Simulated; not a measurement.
Records of electronic-structure calculations.

```
Simulated STM of Mn monolayer on Al(111), started ferromagnetic
1.0
     5.72756    0.00000    0.00000
     1.43189    2.48011    0.00000
     0.00000    0.00000   26.35307
Al Mn
8 2
Direct
  0.33333 0.66667 0.32254
  0.83333 0.66667 0.32254
  0.00000 0.00000 0.41127
  0.50000 0.00000 0.41127
  0.16702 0.33454 0.49829
  0.66702 0.33454 0.49829
  0.33223 0.67093 0.58640
  0.83223 0.67093 0.58640
  0.99862 0.00477 0.66516
  0.49862 0.00477 0.66516
# method: plane-wave DFT, PBE, built-in PAW; Tersoff-Hamann images (and 1 further level or step)
# program: unnamed code
# settings of one run: cutoff 420 eV, 12×24×1 k-mesh, Fermi-Dirac occupations, smearing width 0.05 eV, collinear spin, surface Mn monolayer on Al(111), started ferromagnetic, biases (-0.2, -0.7, -1.5, 0.2, 0.7, 1.5) V, heights (3.5) Å, starting moments 0 0 0 0 0 0 0 0 3 3 μB
# cost: 4 runs, 22 min in all on 2 threads of Arm Neoverse N1, shared host (the runs of this entry)
# notes: In doubt: warnings of the run leave room for a lower electronic state, so energies may not be the lowest and differences between runs may mislead. The run is spin-polarised, with a total moment of 7.69 μB a cell (absolute 8.16). The program’s warnings: other magnetic order and xc potential rough in thin density. The in-plane cell was held at the value typed in, not relaxed. The program flags that a lower electronic or magnetic state may exist in some of these runs, so differences between them are in doubt.
# work function: 3.91 eV
# filled states, sample bias -0.2 V, setpoint the mean density at 3.5 Å: corrugation 0.019 Å, highest over Mn
# filled states, sample bias -0.7 V, setpoint the mean density at 3.5 Å: corrugation 0.018 Å, highest over Mn
# filled states, sample bias -1.5 V, setpoint the mean density at 3.5 Å: corrugation 0.021 Å, highest over Mn
# empty states, sample bias +0.2 V, setpoint the mean density at 3.5 Å: corrugation 0.026 Å, highest 1.6 Å off the nearest upper atom (Mn)
# empty states, sample bias +0.7 V, setpoint the mean density at 3.5 Å: corrugation 0.018 Å, highest 1.6 Å off the nearest upper atom (Mn)
# empty states, sample bias +1.5 V, setpoint the mean density at 3.5 Å: corrugation 0.0051 Å, too flat to name a site
```

[Logs are printed without paths, hosts, clocks, repeated set-up lines and the standing remarks that a program may print on its own settings, such as how far it seeks lower states.]

[Hosts, paths, dates, database ids (printed as entryN), source tags and the programs' standing remarks are cut or masked in the printed files.]
